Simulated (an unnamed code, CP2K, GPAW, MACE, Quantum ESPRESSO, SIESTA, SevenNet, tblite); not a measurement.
# Coherent Mg-rich inclusion in Li2O (96 atoms) in CP2K

Aim: run coherent Mg-rich inclusion in Li2O (96 atoms) in CP2K and see how near its forces come to a plane-wave reference.

Calculated with CP2K 2026.2; the method is named at each step.

## (1) Starting point

The cell holds 96 atoms: 32 O, 56 Li and 8 Mg. Its edges and angles: a = 9.220 Å, b = 9.220 Å, c = 9.220 Å, α = 90.0°, β = 90.0°, γ = 90.0°. It derives from Li2O (fluorite-type), repeated 2×2×2. Antifluorite-type Li2O (a = 4.61 Å), 2 x 2 x 2 conventional cells, Li replaced by Mg within 3.22 Å of the centre; not relaxed, displaced by a Gaussian of 0.02 Å. Then every atom was moved at random, 0.03 Å r.m.s. a Cartesian component. Nearest the centre at fractional (0.515, 0.517, 0.522): O85 at 0.33 Å, Mg86 at 1.65 Å, Mg42 at 1.87 Å, Mg69 at 1.88 Å, Mg84 at 1.97 Å, Mg23 at 2.08 Å, Mg53 at 2.15 Å, Mg32 at 2.16 Å.

The yardstick, on the same geometry:

| Property | Result |
| --- | --- |
| method | Kohn-Sham DFT, PBE, SSSP efficiency 1.3.0 pseudopotentials, plane waves (Quantum ESPRESSO 7.5); sssp-pbe-1.3.0-efficiency, cutoffs 60/480 Ry, Γ point |
| r.m.s. force component | 0.7445 eV/Å |
| longest force | 3.951 eV/Å |
| pressure | 12.54 GPa |
| time | 1.9 min on 4 MPI ranks of Arm Neoverse V1, shared host |
| CPU time | 7.6 min |

## (2) PBE, DZVP-UZH, 1200/60 Ry, diagonalisation

Method: Kohn-Sham DFT, PBE, GTH-PBE pseudopotentials, Gaussian and plane waves, DZVP-MOLOPT (UZH set), diagonalisation.

The input, input.inp:

```
&GLOBAL
  PROJECT cell
  RUN_TYPE ENERGY_FORCE
  PRINT_LEVEL LOW
&END GLOBAL
&FORCE_EVAL
  METHOD QS
  STRESS_TENSOR ANALYTICAL
  &DFT
    BASIS_SET_FILE_NAME BASIS_MOLOPT_UZH
    POTENTIAL_FILE_NAME POTENTIAL_UZH
    &MGRID
      CUTOFF 1200
      REL_CUTOFF 60
      NGRIDS 5
    &END MGRID
    &QS
      EPS_DEFAULT 1.0E-12
    &END QS
    &SCF
      SCF_GUESS ATOMIC
      EPS_SCF 5.0E-06
      MAX_SCF 200
      ADDED_MOS 46
      &DIAGONALIZATION
        ALGORITHM STANDARD
      &END DIAGONALIZATION
      &SMEAR ON
        METHOD FERMI_DIRAC
        ELECTRONIC_TEMPERATURE [K] 580
      &END SMEAR
      &MIXING
        METHOD BROYDEN_MIXING
        ALPHA 0.15
        NBROYDEN 12
      &END MIXING
      &PRINT
        &RESTART OFF
        &END RESTART
      &END PRINT
    &END SCF
    &XC
      &XC_FUNCTIONAL PBE
      &END XC_FUNCTIONAL
    &END XC
    &PRINT
      &MULLIKEN ON
      &END MULLIKEN
      &HIRSHFELD ON
        SHAPE_FUNCTION DENSITY
      &END HIRSHFELD
      &MO ON
        EIGENVALUES T
        OCCUPATION_NUMBERS T
        MO_INDEX_RANGE 209 232
        &EACH
          QS_SCF 0
        &END EACH
        ADD_LAST NUMERIC
      &END MO
    &END PRINT
  &END DFT
  &SUBSYS
    &CELL
      A 9.22000 0.00000 0.00000
      B 0.00000 9.22000 0.00000
      C 0.00000 0.00000 9.22000
    &END CELL
    &COORD
      O 9.21834 0.04195 0.01116
      Li 1.09773 1.18385 1.13738
      Mg 3.50849 3.43427 3.48055
      O 0.02831 2.30039 2.32630
      Li 1.14872 3.57220 3.48691
      Li 3.41527 1.14254 1.13139
      O 2.27015 0.01512 2.29099
      Li 3.49632 1.18394 3.44588
      Li 1.19076 3.50369 1.17223
      O 2.27172 2.30030 0.05477
      Li 3.43703 3.47207 1.07422
      Li 1.22506 1.17684 3.41647
      O 0.00028 9.12273 4.67657
      Li 1.16670 1.15351 5.77651
      Li 3.43297 3.47880 7.98092
      O 9.21410 2.25991 6.94377
      Li 1.15471 3.40209 8.07985
      Li 3.43233 1.13646 5.74314
      O 2.29080 9.17777 6.93648
      Li 3.48746 1.09976 8.04113
      Li 1.17546 3.52222 5.76047
      O 2.38687 2.28527 4.55182
      Mg 3.42302 3.49576 5.80113
      Li 1.16661 1.23456 8.08253
      O 0.00129 4.57496 0.02489
      Li 1.08741 5.80795 1.17933
      Li 3.42163 8.10871 3.50332
      O 9.16643 6.90855 2.26148
      Li 1.10788 8.12402 3.44985
      Li 3.38171 5.74277 1.12761
      O 2.34640 4.53117 2.35184
      Mg 3.46902 5.81487 3.42256
      Li 1.15895 8.04307 1.08289
      O 2.34584 6.92284 9.21862
      Li 3.44146 8.04795 1.23262
      Li 1.16559 5.73244 3.43666
      O 9.18708 4.67076 4.61913
      Li 1.14559 5.77172 5.75761
      Li 3.45040 8.07405 8.03154
      O 0.05716 6.87425 6.92330
      Li 1.13563 8.03080 8.06390
      Mg 3.44680 5.73945 5.74738
      O 2.26683 4.58686 6.92689
      Li 3.41702 5.75844 8.09092
      Li 1.15379 8.02324 5.76379
      O 2.29836 6.97484 4.59313
      Li 3.53191 8.07617 5.72230
      Li 1.12032 5.81072 8.08714
      O 4.54408 0.00074 9.16486
      Li 5.78066 1.09653 1.17786
      Li 8.03228 3.50295 3.44570
      O 4.68367 2.28269 2.28029
      Mg 5.74249 3.44164 3.43795
      Li 8.03366 1.13535 1.12281
      O 6.89462 0.01789 2.28103
      Li 8.09488 1.15508 3.42274
[... 36 atom lines left out ...]
      Li 5.72627 7.96599 5.79265
      O 6.96967 6.93040 4.65416
      Li 8.05118 8.10945 5.71741
      Li 5.72728 5.77910 8.10493
    &END COORD
    &KIND O
      BASIS_SET DZVP-MOLOPT-PBE-GTH-q6
      POTENTIAL GTH-PBE-q6
    &END KIND
    &KIND Li
      BASIS_SET DZVP-MOLOPT-PBE-GTH-q3
      POTENTIAL GTH-PBE-q3
    &END KIND
    &KIND Mg
      BASIS_SET DZVP-MOLOPT-PBE-GTH-q10
      POTENTIAL GTH-PBE-q10
    &END KIND
  &END SUBSYS
  &PRINT
    &FORCES ON
    &END FORCES
    &STRESS_TENSOR ON
    &END STRESS_TENSOR
  &END PRINT
&END FORCE_EVAL
```

Command:

```bash
OMP_NUM_THREADS=1 mpirun -np 4 cp2k.psmp -i input.inp > output.txt
```

Numbers of over 12 decimals in the logs are rounded to 6 here.

Log:

```text
CP2K| version string:                                       CP2K version 2026.2
 CP2K| Input file name                                                 input.inp
 GLOBAL| Basis set file name                                    BASIS_MOLOPT_UZH
 GLOBAL| Potential file name                                       POTENTIAL_UZH
 GLOBAL| Run type                                                   ENERGY_FORCE
 GLOBAL| Total number of message passing processes                             4
 GLOBAL| Number of threads for this process                                    1
 TOTAL NUMBERS AND MAXIMUM NUMBERS
  Total number of            - Atomic kinds:                                   3
                             - Atoms:                                         96
                             - Shell sets:                                    96
                             - Shells:                                       424
                             - Primitive Cartesian functions:                496
                             - Cartesian basis functions:                    856
                             - Spherical basis functions:                    824
  Maximum angular momentum of- Orbital basis functions:                        2
                             - Local part of the GTH pseudopotential:          6
                             - Non-local part of the GTH pseudopotential:      1
 SCF PARAMETERS         Density guess:                                    ATOMIC
                        max_scf:                                             200
                        eps_scf:                                        5.00E-06
                        added MOs                                        46    0
                        Mixing method:                            BROYDEN_MIXING
                                                charge density mixing in g-space
                        Smear method:                                FERMI_DIRAC
                        Electronic temperature [K]:                        580.0
                        Electronic temperature [a.u.]:                  1.84E-03
                        Accuracy threshold:                             1.00E-10
 Extrapolation method: initial_guess
 Number of electrons:                                                        440
 Number of occupied orbitals:                                                220
 Number of molecular orbitals:                                               266
 Number of orbital functions:                                                824
 Number of independent orbital functions:                                    824
 SCF WAVEFUNCTION OPTIMIZATION
  Step     Update method      Convergence         Total energy    Change
     1 NoMix/Diag. 0.15E+00     1.00848593     -1456.0481877060 -1.46E+03
     2 Broy./Diag. 0.15E+00     0.10396051     -1379.1952108568  7.69E+01
     3 Broy./Diag. 0.15E+00     0.16580915     -1415.0267595577 -3.58E+01
     4 Broy./Diag. 0.15E+00     0.04687604     -1444.7098004163 -2.97E+01
[...]
18 Broy./Diag. 0.15E+00     0.00002129     -1440.9850035877 -2.50E-04
    19 Broy./Diag. 0.15E+00     0.00000420     -1440.9850848277 -8.12E-05
  *** SCF run converged in    19 steps ***
  Electronic density on regular grids:       -440.0000000007       -0.0000000007
  Core density on regular grids:              439.9999999996       -0.0000000004
  Total charge density on r-space grids:       -0.0000000011
  Total charge density g-space grids:          -0.0000000011
  Overlap energy of the core charge distribution:               1.401e-11
  Self energy of the core charge distribution:              -2856.203264
  Core Hamiltonian energy:                                    754.865548
  Hartree energy:                                             950.664273
  Exchange-correlation energy:                               -290.308314
  Electronic entropic energy:                                  -0.00332723
  Fermi energy:                                                 0.268241
  Total energy:                                             -1440.985085
  Total energy (extrapolated to T->0):                      -1440.983421
 MO| EIGENVALUES AND OCCUPATION NUMBERS
 MO|
 MO|  Index      Eigenvalue [a.u.]        Eigenvalue [eV]             Occupation
 MO|    209               0.090867               2.472630               2.000000
 MO|    210               0.092168               2.508013               2.000000
 MO|    211               0.093590               2.546719               2.000000
[...]
MO|    231               0.352254               9.585317               0.000000
 MO|    232               0.356788               9.708690               0.000000
 MO| Sum:                                                             440.000000
 MO| E(Fermi):            0.268241 a.u.          7.299221 eV
 !-----------------------------------------------------------------------------!
                     Mulliken Population Analysis
 #  Atom  Element  Kind  Atomic population                           Net charge
       1     O        1          7.182764                             -1.182764
       2     Li       2          2.423362                              0.576638
       3     Mg       3          9.453411                              0.546589
[...]
95     Li       2          2.433369                              0.566631
      96     Li       2          2.416749                              0.583251
 # Total charge                            440.000000                  0.000000
 !-----------------------------------------------------------------------------!
 !-----------------------------------------------------------------------------!
                           Hirshfeld Charges
  #Atom  Element  Kind  Ref Charge     Population                    Net charge
      1       O      1       6.000          6.383                        -0.383
      2       Li     2       3.000          2.830                         0.170
      3       Mg     3      10.000          9.649                         0.351
[...]
95       Li     2       3.000          2.833                         0.167
     96       Li     2       3.000          2.844                         0.156
  Total Charge                                                           -0.000
 !-----------------------------------------------------------------------------!
 ENERGY| Total FORCE_EVAL ( QS ) energy [hartree]          -1440.985033
 FORCES| Atomic forces [hartree/bohr]
 FORCES|   Atom     x               y               z               |f|
 FORCES|      1 -3.89739859E-03 -6.83916760E-03 -3.80519032E-03   8.74319178E-03
 FORCES|      2  2.73924599E-03 -2.20271159E-03  2.31238778E-03   4.20743914E-03
 FORCES|      3 -5.91229459E-02 -3.30667622E-02 -5.00861061E-02   8.42469674E-02
[...]
FORCES|     95  3.99353584E-03 -3.11458612E-03  7.74664032E-03   9.25523697E-03
 FORCES|     96  1.40146753E-03 -1.89482561E-03  1.23290398E-02   1.25522786E-02
 FORCES| Sum    -2.88294687E-02  1.02779936E-02 -8.38440577E-03
 FORCES| Total atomic force                                       3.17344241E-02
 STRESS| Analytical stress tensor [bar]
 STRESS|                        x                   y                   z
 STRESS|      x        1.62316046706E+05  -3.34058155991E+02  -1.93354054794E+03
 STRESS|      y       -3.34058155991E+02   1.58294582832E+05   7.75126392468E+02
 STRESS|      z       -1.93354054794E+03   7.75126392468E+02   1.57235285102E+05
 STRESS| 1/3 Trace                                             1.59281971546E+05
```

Banners, paths, timers and routine set-up lines are dropped from the logs unmarked, and long logs keep their key lines alone; longer cuts are marked.

Compared with the plane-wave run:

* r.m.s. force component: 0.816 eV/Å
* r.m.s. difference of force components: 141.8 meV/Å
* longest difference of force vectors: 1004 meV/Å
* force difference over r.m.s. force: 19.05 %
* slope of forces against the reference's: 1.083
* correlation of force components: 0.9877
* pressure: 15.93 GPa
* pressure difference: 3.386 GPa

Length of the force difference by element (eV/Å):

```csv
element,atoms,mean,most
Li,56,0.099,0.20
Mg,8,0.61,1.0
O,32,0.16,0.51
```

The surroundings of Mg32, one of the 8 Mg atoms, nearest first, numbered as they follow in the input and with coordinates relative to it.

```
atom      x      y      z  distance (Å)  bonds  Hirshfeld charge (e)     Fx     Fy  Fz (eV/Å)
Mg32   0.00   0.00   0.00          0.00      4                  0.34  -3.20   1.41      -1.94
 O76   1.16   1.08  -1.14          1.96      8                 -0.34  -0.11   0.85      -0.94
 O31  -1.12  -1.28  -1.07          2.01      8                 -0.35  -0.73   0.71      -1.29
 O85   1.14  -1.21   1.13          2.01      8                 -0.25   0.46  -0.53      -0.39
 O46  -1.17   1.16   1.17          2.02      8                 -0.34  -0.59   0.17       0.15
Mg84   2.27  -0.06   0.00          2.27      4                  0.34   2.73   2.75      -1.93
Li27  -0.05   2.29   0.08          2.30      4                  0.15  -0.05   0.94      -0.05
Li30  -0.09  -0.07  -2.29          2.30      4                  0.15   0.48   0.00      -0.94
Li36  -2.30  -0.08   0.01          2.30      4                  0.15  -1.05   0.47       0.32
Mg42  -0.02  -0.08   2.32          2.33      4                  0.33  -2.61   2.45       2.14
 Mg3   0.04  -2.38   0.06          2.38      4                  0.35  -3.04  -1.70      -2.58
```

Forces lie 19 % from the reference's.

The difference per atom is largest on Mg (0.61 eV/Å on average, against 0.16 on O). The forces add up to 1.6 eV/Å instead of zero, usually a sign of too coarse a grid.

(Part 1 of 2 ends here.)

[Also dropped from logs without a mark: logging warnings of Python, and SIESTA's first energy breakdown and zero terms.]

[Logs are printed without paths, hosts, clocks, repeated set-up lines and the standing remarks that a program may print on its own settings, such as how far it seeks lower states.]

[Hosts, paths, dates, database ids (printed as entryN), source tags and the programs' standing remarks are cut or masked in the printed files.]
